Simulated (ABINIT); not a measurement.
# Li2HF (R-3m): third-order response, part 2 of 3

Which lines does Li2HF (R-3m) show in Raman and infrared spectra?

ABINIT 10.8.3; DFT LDA, scalar-relativistic, plane waves, PseudoDojo norm-conserving pseudopotentials.

So far. Step 4 (Relaxation): The volume changes by +0.1 % in this run and stands -9.5 % from the first cell. Step 5 (Self-consistent run for the response): The cell stands at -2.3 GPa: the relaxation ran with a smoothed and higher cutoff and on another k mesh. The relaxed cell has a = 2.762, c = 13.666 Å (conventional setting).

The structure was built from a prototype and need not be the compound's stable phase.

## 7. Zone-centre response

The derivative of the wavefunctions by k comes first, since the response to a field is built on it; then the field and the displacements that symmetry doesn't supply are solved at q = 0. By the 2n+1 theorem the first-order wavefunctions also give third derivatives: Raman tensors and the non-linear susceptibility.

It reads the wavefunctions written in step 5.

File dfpt_gamma.abi:

```
ndtset 3

# common to the responses
getwfk_filepath "gso_WFK"
kptopt 2
nqpt 1
qpt 0.0 0.0 0.0
asr 0
chneut 0

# d/dk
rfelfd1 2
rfdir1 1 1 1
iscf1 -3
tolwfr1 1.0d-20

# displacements, field
rfphon2 1
rfatpol2 1 4
rfdir2 1 1 1
rfelfd2 3
getddk2 1
tolvrs2 1.0d-10
prepanl2 1
prtden2 1

# third order
optdriver3 5
getden_filepath3 "gso_DEN"
get1den3 2
get1wf3 2
getddk3 1
d3e_pert1_elfd3 1
d3e_pert1_phon3 1
d3e_pert1_atpol3 1 4
d3e_pert1_dir3 1 1 1
d3e_pert2_elfd3 1
d3e_pert2_dir3 1 1 1
d3e_pert3_elfd3 1
d3e_pert3_dir3 1 1 1
usepead3 1
tolvrs3 1.0d-10

# basis, mesh and filling
ecut 34.0
ngkpt 9 9 9
nshiftk 1
shiftk 0.5 0.5 0.5
istwfk *1
occopt 1
nband 7
nstep 100
diemac 9.0
prtebands 0
prtgsr 0

# cell and atoms
acell 9.12009369 9.12009369 9.12009369
rprim 
    0.2861060152 0.1651833849 0.9438526354
    -0.2861060152 0.1651833849 0.9438526354
    0.0 -0.3303667698 0.9438526354
ntypat 3
znucl 3 9 1
natom 4
typat 1 1 2 3
xred 
    0.7488693401 0.7488693401 0.7488693401
    0.2511306599 0.2511306599 0.2511306599
    0.0 0.0 0.0
    0.5 0.5 0.5
pp_dirpath "./pseudo"
pseudos "Li.upf, F.upf, H.upf"
```

Launch:

```sh
$ OMP_NUM_THREADS=1 mpirun -n 4 abinit dfpt_gamma.abi > dfpt_gamma.log
```

Numbers of over 12 decimals in the logs are rounded to 6 here.

dfpt_gamma.abo, the main output file:

```text
[banners, grids, parts of the stress and lines that vanish by symmetry left out]
- input  file    -> dfpt_gamma.abi
- output file    -> dfpt_gamma.abo
- root for input  files -> dfpt_gammai
[...]
DATASET    1 : space group R-3 m (#166); Bravais hR (rhombohedral)
[...]
nfft =      110592          nkpt =         365
[...]
DATASET    2 : space group R-3 m (#166); Bravais hR (rhombohedral)
[...]
nfft =      110592          nkpt =         365
[...]
DATASET    3 : space group R-3 m (#166); Bravais hR (rhombohedral)
[...]
mpw =        1936          nfft =      110592          nkpt =         365
[...]
== DATASET  1 ==================================================================
[...]
cutoff_energies: {ecut:  34.0, pawecutdg:  -1.0, }
[...]
-  1.00000   1.00000  180309                  znucl, zion, pspdat
[...]
Perturbation : derivative vs k along direction   1
[...]
-ETOT  1  -29.539679460954     -2.954E+01 9.352E-02 0.000E+00
 ETOT  2  -29.562080350884     -2.240E-02 8.628E-04 0.000E+00
 ETOT  3  -29.562127323079     -4.697E-05 4.015E-06 0.000E+00
 ETOT  4  -29.562127520651     -1.976E-07 3.435E-08 0.000E+00
 ETOT  5  -29.562127521670     -1.019E-09 2.033E-10 0.000E+00
[...]
At SCF step   10   max residual=  1.00E-20 < tolwfr=  1.00E-20 =>converged.
[...]
Perturbation : derivative vs k along direction   2
[...]
-ETOT  1  -29.539782462688     -2.954E+01 9.576E-02 0.000E+00
[...]
At SCF step   10   max residual=  1.00E-20 < tolwfr=  1.00E-20 =>converged.
[...]
Perturbation : derivative vs k along direction   3
[...]
-ETOT  1  -29.539639766022     -2.954E+01 9.352E-02 0.000E+00
[...]
At SCF step   10   max residual=  1.00E-20 < tolwfr=  1.00E-20 =>converged.
[...]
1        1       0.3656047540   -0.0000000000
     1        2       0.0000000000   -0.0000000000
     1        3       0.0000000000   -0.0000000000
     2        1       0.0000000000   -0.0000000000
     2        2       0.3656047540   -0.0000000000
     2        3       0.0000000001   -0.0000000000
     3        1       0.0000000000   -0.0000000000
     3        2       0.0000000001   -0.0000000000
     3        3       5.9683942260   -0.0000000000
[...]
== DATASET  2 ==================================================================
[...]
cutoff_energies: {ecut:  34.0, pawecutdg:  -1.0, }
[...]
Perturbation : displacement of atom   1   along direction   1
[...]
-ETOT  1   4.948698     -2.848E+03 1.596E+01 6.538E+02
[...]
At SCF step   10       vres2   =  1.78E-11 < tolvrs=  1.00E-10 =>converged.
[...]
Perturbation : displacement of atom   3   along direction   1
[...]
-ETOT  1   7.849227     -8.194E+03 1.079E+01 1.881E+04
[...]
At SCF step   10       vres2   =  1.16E-11 < tolvrs=  1.00E-10 =>converged.
[...]
Perturbation : displacement of atom   4   along direction   1
[...]
-ETOT  1   4.461820     -8.714E+01 4.606E-01 2.598E+04
[...]
At SCF step    9       vres2   =  3.18E-11 < tolvrs=  1.00E-10 =>converged.
[...]
Perturbation : homogeneous electric field along direction   1
[...]
-ETOT  1  -64.042313006400     -6.404E+01 2.680E+00 4.528E+03
[...]
At SCF step    9       vres2   =  1.38E-11 < tolvrs=  1.00E-10 =>converged.
[...]
Perturbation : homogeneous electric field along direction   2
[...]
-ETOT  1  -64.042438574237     -6.404E+01 2.680E+00 4.528E+03
[...]
At SCF step    9       vres2   =  1.37E-11 < tolvrs=  1.00E-10 =>converged.
[...]
Perturbation : homogeneous electric field along direction   3
[...]
-ETOT  1  -64.042284126167     -6.404E+01 2.680E+00 4.528E+03
[...]
ETOT  8  -64.623837750113     -1.094E-12 4.067E-15 3.702E-10
 ETOT  9  -64.623837750113     -1.421E-14 2.216E-16 1.380E-11
 At SCF step    9       vres2   =  1.38E-11 < tolvrs=  1.00E-10 =>converged.
[...]
Dielectric tensor, in cartesian coordinates,
[...]
1    6   1    6         3.0172478515        -0.0000000000
   1    6   2    6         0.0000000000        -0.0000000000
   1    6   3    6        -0.0000000000        -0.0000000000
   2    6   1    6         0.0000000000        -0.0000000000
   2    6   2    6         3.0172478517        -0.0000000000
   2    6   3    6        -0.0000000000        -0.0000000000
   3    6   1    6         0.0000000000        -0.0000000000
   3    6   2    6        -0.0000000000        -0.0000000000
   3    6   3    6         2.7067158390        -0.0000000000
  Effective charges, in cartesian coordinates,
[...]
1    1   1    6         0.9941745826         0.0000000000
   2    1   1    6        -0.0000000000         0.0000000000
   3    1   1    6        -0.0000000000         0.0000000000
   1    2   1    6         0.9941745826         0.0000000000
   2    2   1    6        -0.0000000000         0.0000000000
[...]
Effective charges, in cartesian coordinates,
[...]
2    6   1    4         0.0000000000         0.0000000000
   3    6   1    4        -0.0000000000         0.0000000000
   1    6   2    4         0.0000000000         0.0000000000
   2    6   2    4        -0.8651215689         0.0000000000
   3    6   2    4         0.0000000000         0.0000000000
   1    6   3    4         0.0000000000         0.0000000000
   2    6   3    4         0.0000000000         0.0000000000
   3    6   3    4        -0.6561159982         0.0000000000
  Phonon wavevector (reduced coordinates) :  0.00000  0.00000  0.00000
 Phonon energies in Hartree :
[...]
Phonon frequencies in cm-1    :
-  2.114170E+00  2.114170E+00  2.464827E+00  2.987993E+02  2.987993E+02
-  3.035400E+02  3.035400E+02  3.305199E+02  5.935748E+02  7.446497E+02
-  7.446497E+02  1.026609E+03
  Phonon at Gamma, with non-analyticity in the
[...]
Phonon energies in Hartree :
[...]
Phonon frequencies in cm-1    :
-  2.114170E+00  2.118288E+00  2.464827E+00  2.987993E+02  3.035400E+02
-  3.035400E+02  3.305199E+02  3.780541E+02  5.935748E+02  7.446497E+02
-  1.026609E+03  1.045773E+03
  Phonon at Gamma, with non-analyticity in the
[...]
Phonon energies in Hartree :
[...]
Phonon frequencies in cm-1    :
-  2.114170E+00  2.118288E+00  2.464827E+00  2.987993E+02  3.035400E+02
-  3.035400E+02  3.305199E+02  3.780541E+02  5.935748E+02  7.446497E+02
-  1.026609E+03  1.045773E+03
  Phonon at Gamma, with non-analyticity in the
[...]
Phonon energies in Hartree :
[...]
Phonon frequencies in cm-1    :
-  2.114170E+00  2.114170E+00  2.468759E+00  2.987993E+02  2.987993E+02
-  3.035400E+02  3.035400E+02  5.519813E+02  5.935748E+02  7.446497E+02
-  7.446497E+02  1.166465E+03
[...]
== DATASET  3 ==================================================================
[...]
cutoff_energies: {ecut:  34.0, pawecutdg:  -1.0, }
[...]
j1 : displacement of atom   1 along direction   1
[...]
j1 : displacement of atom   1 along direction   1
[...]
j2 : displacement of atom   1 along direction   1
[...]
j2 : displacement of atom   1 along direction   1
[...]
j2 : displacement of atom   1 along direction   1
[...]
j2 : displacement of atom   1 along direction   1
[...]
1          1        0.000000000       -0.008822179       -0.006433335
[...]
1          2       -0.008822179       -0.000000000       -0.000000000
[...]
1          3       -0.011424515       -0.000000000       -0.000000000
[...]
2          1       -0.000000000        0.008822179        0.006433335
[...]
2          2        0.008822179       -0.000000000       -0.000000000
[...]
2          3        0.011424515       -0.000000000       -0.000000000
[...]
3          1       -0.000000000       -0.000000000       -0.000000000
[...]
3          2       -0.000000000       -0.000000000       -0.000000000
[...]
3          3       -0.000000000       -0.000000000       -0.000000000
[...]
4          1       -0.000000000       -0.000000000       -0.000000000
[...]
4          2       -0.000000000       -0.000000000       -0.000000000
[...]
4          3       -0.000000000       -0.000000000       -0.000000000
[...]
strten2     0.0000000000E+00  0.0000000000E+00  0.0000000000E+00
           strten3     0.0000000000E+00  0.0000000000E+00  0.0000000000E+00
================================================================================
```

Elapsed: 8.7 min, on 4 MPI ranks of Arm Neoverse V2, shared host.

This step gave:

* miss of the charge sum rule: 0.001803 e
* largest acoustic frequency at the zone centre before the sum rule: 2.46 cm⁻¹
* highest optical zone-centre mode (no LO-TO term): 1027 cm⁻¹
* lowest optical zone-centre mode: 298.8 cm⁻¹
* mean high-frequency dielectric constant: 2.914
* largest Born charge in size (third of the trace): 1.211 e

Born charge (rows field, columns displacement), before the sum rule (e), principal values of the symmetric part by kind of site:

```
atom  atoms with these values    low  middle   high   mean
 Li1                        2   0.99    0.99   1.02   1.00
  F3                        1  -1.39   -1.12  -1.12  -1.21
  H4                        1  -0.87   -0.87  -0.66  -0.80
```

In full for Li1:

```
0.99 0.00 0.00
0.00 0.99 0.00
0.00 0.00 1.02
```

High-frequency dielectric tensor:

```
3.02 0.00 0.00
0.00 3.02 0.00
0.00 0.00 2.71
```

The acoustic modes at Γ come out as far as 2.5 cm⁻¹ from zero, where they should vanish, a small numerical error; the Born charges miss their sum rule by 0.0018 e, which is good.

## 8. Modes with the sum rule

anaddb reads the merged derivatives, imposes the acoustic sum rule and charge neutrality, and adds the LO-TO term along chosen directions.

File anaddb.abi:

```
ddb_filepath "gamma_DDB"
output_file "anaddb.abo"
outdata_prefix "anaddb"
asr 1
chneut 1
enunit 2
eivec 1
nph1l 1
qph1l 0.0 0.0 0.0 1.0
dieflag 1
nph2l 3
qph2l 
    1.0 0.0 0.0 0.0
    0.0 0.0 1.0 0.0
    1.0 1.0 1.0 0.0
nlflag 1
ramansr 1
alphon 1
prtmbm 1
```

File mrgddb.in:

```
gamma_DDB
merged
3
dfpt_gammao_DS2_DDB
dfpt_gammao_DS3_DDB
gso_DDB
```

Launch:

```sh
$ mrgddb < mrgddb.in > mrgddb.log
$ OMP_NUM_THREADS=1 anaddb anaddb.abi > anaddb.log
```

anaddb.abo, the main output file:

```text
[banners, grids, parts of the stress and lines that vanish by symmetry left out]
-outvars_anaddb: echo values of input variables ----------------------

 Flags :
[...]
Dielectric Tensor and Effective Charges
[...]
Effective charge tensors after
[...]
1          1       -0.000000000       -0.008822179       -0.006433335
[...]
1          2       -0.008822179       -0.000000000       -0.000000000
[...]
1          3       -0.011424515       -0.000000000       -0.000000000
[...]
2          1       -0.000000000        0.008822179        0.006433335
[...]
2          2        0.008822179       -0.000000000       -0.000000000
[...]
2          3        0.011424515       -0.000000000       -0.000000000
[...]
3          1       -0.000000000       -0.000000000       -0.000000000
[...]
3          2       -0.000000000       -0.000000000       -0.000000000
[...]
3          3       -0.000000000       -0.000000000       -0.000000000
[...]
4          1       -0.000000000       -0.000000000       -0.000000000
[...]
4          2       -0.000000000       -0.000000000       -0.000000000
[...]
4          3       -0.000000000       -0.000000000       -0.000000000
[...]
Phonon wavevector (reduced coordinates) :  0.00000  0.00000  0.00000
 Phonon energies in Hartree :
[...]
Phonon energies in meV     :
-  0.000000E+00  0.000000E+00  0.000000E+00  3.704568E+01  3.704568E+01
-  3.763419E+01  3.763419E+01  4.097840E+01  7.359389E+01  9.232481E+01
-  9.232481E+01  1.272833E+02
 Phonon frequencies in cm-1    :
-  0.000000E+00  0.000000E+00  0.000000E+00  2.987936E+02  2.987936E+02
-  3.035402E+02  3.035402E+02  3.305131E+02  5.935747E+02  7.446498E+02
-  7.446498E+02  1.026609E+03
 Phonon frequencies in Thz     :
-  0.000000E+00  0.000000E+00  0.000000E+00  8.957605E+00  8.957605E+00
-  9.099906E+00  9.099906E+00  9.908534E+00  1.779492E+01  2.232404E+01
-  2.232404E+01  3.077695E+01
 Phonon energies in Kelvin  :
-  0.000000E+00  0.000000E+00  0.000000E+00  4.298973E+02  4.298973E+02
-  4.367266E+02  4.367266E+02  4.755346E+02  8.540216E+02  1.071385E+03
-  1.071385E+03  1.477061E+03
[...]
-  1  0.00000000E+00  0.00000000E+00 -4.02341447E-03
-     0.00000000E+00  0.00000000E+00  0.00000000E+00
-  2  0.00000000E+00  0.00000000E+00 -4.02341447E-03
-     0.00000000E+00  0.00000000E+00  0.00000000E+00
-  3  0.00000000E+00  0.00000000E+00 -4.02341457E-03
-     0.00000000E+00  0.00000000E+00  0.00000000E+00
-  4  0.00000000E+00  0.00000000E+00 -4.02341479E-03
-     0.00000000E+00  0.00000000E+00  0.00000000E+00
[...]
-  1  4.81724706E-07  4.02341452E-03  0.00000000E+00
-     0.00000000E+00  0.00000000E+00  0.00000000E+00
-  2  4.81724706E-07  4.02341452E-03  0.00000000E+00
-     0.00000000E+00  0.00000000E+00  0.00000000E+00
-  3  4.81724654E-07  4.02341409E-03  0.00000000E+00
-     0.00000000E+00  0.00000000E+00  0.00000000E+00
-  4  4.81725625E-07  4.02342220E-03  0.00000000E+00
-     0.00000000E+00  0.00000000E+00  0.00000000E+00
[...]
-  1  4.02341452E-03 -4.81724285E-07  0.00000000E+00
-     0.00000000E+00  0.00000000E+00  0.00000000E+00
-  2  4.02341452E-03 -4.81724285E-07  0.00000000E+00
-     0.00000000E+00  0.00000000E+00  0.00000000E+00
-  3  4.02341409E-03 -4.81724233E-07  0.00000000E+00
-     0.00000000E+00  0.00000000E+00  0.00000000E+00
-  4  4.02342220E-03 -4.81725204E-07  0.00000000E+00
-     0.00000000E+00  0.00000000E+00  0.00000000E+00
[...]
-  1  0.00000000E+00  4.65731008E-03  0.00000000E+00
-     0.00000000E+00  0.00000000E+00  0.00000000E+00
-  2  0.00000000E+00  4.65731008E-03  0.00000000E+00
-     0.00000000E+00  0.00000000E+00  0.00000000E+00
[...]
-     1         -0.000000     0.000000     0.000000     0.000000
-     2         -0.000000    -0.000001    -0.000000     0.000001
-     3         -0.000001    -0.000000     0.000000     0.000001
-     4          1.354893     0.000000    -0.000000     1.354893
-     5         -0.000000    -1.354893    -0.000000     1.354893
-     6          0.000000    -0.000000    -0.000000     0.000000
[...]
-   1     Real    0.0000E+00  0.0000E+00  0.0000E+00  0.0000E+00  0.0000E+00  0.0000E+00  0.0000E+00
[...]
-   2     Real    0.0000E+00  0.0000E+00  0.0000E+00  0.0000E+00  0.0000E+00  0.0000E+00  0.0000E+00
[...]
-   3     Real    0.0000E+00  0.0000E+00  0.0000E+00  0.0000E+00  0.0000E+00  0.0000E+00  0.0000E+00
[...]
-   4     Real    1.1712E-04  0.0000E+00  0.0000E+00  0.0000E+00  0.0000E+00  0.0000E+00  1.1712E-04
[...]
-   5     Real    0.0000E+00  1.1712E-04  0.0000E+00  0.0000E+00  0.0000E+00  0.0000E+00  1.1712E-04
[...]
-   6     Real    0.0000E+00  0.0000E+00  0.0000E+00  0.0000E+00  0.0000E+00  0.0000E+00  0.0000E+00
[...]
-   7     Real    0.0000E+00  0.0000E+00  0.0000E+00  0.0000E+00  0.0000E+00  0.0000E+00  0.0000E+00
[...]
-  10     Real    4.8307E-04  0.0000E+00  0.0000E+00  0.0000E+00  0.0000E+00  0.0000E+00  4.8307E-04
[...]
-  11     Real    0.0000E+00  4.8307E-04  0.0000E+00  0.0000E+00  0.0000E+00  0.0000E+00  4.8307E-04
[...]
Phonon at Gamma, with non-analyticity in the
[...]
Phonon energies in Hartree :
[...]
Phonon energies in meV     :
[...]
-  1.272833E+02  1.296802E+02
 Phonon frequencies in cm-1    :
[...]
-  1.026609E+03  1.045941E+03
 Phonon frequencies in Thz     :
[...]
-  3.077695E+01  3.135654E+01
 Phonon energies in Kelvin  :
-  0.000000E+00  0.000000E+00  0.000000E+00  4.298973E+02  4.367266E+02
-  4.367266E+02  4.755346E+02  5.438231E+02  8.540216E+02  1.071385E+03
-  1.477061E+03  1.504876E+03
[...]
-  3  0.00000000E+00  0.00000000E+00  0.00000000E+00
[...]
-  4  0.00000000E+00  0.00000000E+00  0.00000000E+00
[...]
-        -0.000000003      -0.001152480      -0.000000000
[...]
-         0.000000004      -0.001580422      -0.001152480
-        -0.001580422      -0.000000004       0.000000003
-        -0.001152480       0.000000003       0.000000000
[...]
Phonon at Gamma, with non-analyticity in the
[...]
Phonon energies in Hartree :
[...]
Phonon energies in meV     :
-  0.000000E+00  0.000000E+00  0.000000E+00  3.704568E+01  3.704568E+01
-  3.763419E+01  3.763419E+01  6.842375E+01  7.359389E+01  9.232481E+01
-  9.232481E+01  1.446417E+02
 Phonon frequencies in cm-1    :
-  0.000000E+00  0.000000E+00  0.000000E+00  2.987936E+02  2.987936E+02
-  3.035402E+02  3.035402E+02  5.518747E+02  5.935747E+02  7.446498E+02
-  7.446498E+02  1.166614E+03
 Phonon frequencies in Thz     :
[...]
-  2.232404E+01  3.497421E+01
 Phonon energies in Kelvin  :
[...]
-  1.071385E+03  1.678497E+03
[...]
-  1  0.00000000E+00  3.53516870E-07 -4.02341453E-03
-     0.00000000E+00  0.00000000E+00  0.00000000E+00
-  2  0.00000000E+00  3.53516870E-07 -4.02341453E-03
-     0.00000000E+00  0.00000000E+00  0.00000000E+00
-  3  0.00000000E+00  3.53516832E-07 -4.02341451E-03
[...]
-  4  0.00000000E+00  3.53517544E-07 -4.02341472E-03
[...]
Phonon at Gamma, with non-analyticity in the
[...]
Phonon energies in Hartree :
[...]
Phonon energies in meV     :
[...]
-  1.138350E+02  1.385698E+02
 Phonon frequencies in cm-1    :
[...]
-  9.181410E+02  1.117641E+03
 Phonon frequencies in Thz     :
[...]
-  2.752517E+01  3.350603E+01
 Phonon energies in Kelvin  :
-  0.000000E+00  0.000000E+00  0.000000E+00  4.298973E+02  4.367266E+02
-  4.367266E+02  4.507208E+02  6.132999E+02  8.540216E+02  1.071385E+03
-  1.321000E+03  1.608036E+03
[...]
-  3  0.00000000E+00  0.00000000E+00  0.00000000E+00
[...]
-  4  0.00000000E+00  0.00000000E+00  0.00000000E+00
[...]
-        -0.001580422      -0.000000002       0.000000002
-        -0.001152480       0.000000002       0.000000000
[...]
Direction                     Dielectric constant
[...]
0.00000   0.00000   1.00000      9.74520155
   1.00000   1.00000   1.00000      9.59902387
-
```

Run time: 0.69 s. Hardware: 1 thread.

Read from the output:

- mean static dielectric constant: 9.599
- highest mode moved by the LO-TO term: 1167 cm⁻¹

No LO-TO term; unit eigenvectors of the mass-weighted matrix, from anaddb's displacements. The modes at Γ (shares of kinetic energy by element, %):

```
mode  frequency (cm⁻¹)  Li %  F %  H %
   1               0.0    41   56    3
   2               0.0    41   56    3
   3               0.0    41   56    3
   4             298.8    55   44    1
   5             298.8    55   44    1
   6             303.5   100    0    0
   7             303.5   100    0    0
   8             330.5    58   41    0
   9             593.6   100    0    0
  10             744.6     4    0   96
  11             744.6     4    0   96
  12            1026.6     1    3   97
```

Displacements in mode 4 (298.8 cm⁻¹), the largest set to 1:
```
Li1  0.00  1.00  0.00
Li2  0.00  1.00  0.00
F3   0.00 -0.76  0.00
H4   0.00  0.60  0.00
```

Displacements in mode 12 (1026.6 cm⁻¹), the largest set to 1:
```
Li1  0.00  0.00  0.02
Li2  0.00  0.00  0.02
F3   0.00  0.00  0.04
H4   0.00  0.00 -1.00
```

From anaddb's Raman susceptibilities, degenerate modes summed; transverse modes, the longitudinal lines of polar modes are not listed. Raman lines, with heights relative to the strongest:

```
position (cm⁻¹)  lines merged  Raman activity (Å⁴/amu), powder, relative
            299             2                                        0.0
            304             2                                         99
            331             1                                        0.0
            594             1                                        100
            745             2                                        0.0
           1027             1                                        0.0
```

Static dielectric tensor (ions relaxed, fixed cell):

```
9.53 0.00 0.00
0.00 9.53 0.00
0.00 0.00 9.75
```

The rule moves no optical mode by more than 0.1 cm⁻¹.

(Continued in part 3 of 3.)

[Host names and launcher messages were left out of these logs when they were recorded.]

[Logs are printed without paths, hosts, clocks, repeated set-up lines and the standing remarks that a program may print on its own settings, such as how far it seeks lower states.]

[Hosts, paths, dates, database ids (printed as entryN), source tags and the programs' standing remarks are cut or masked in the printed files.]
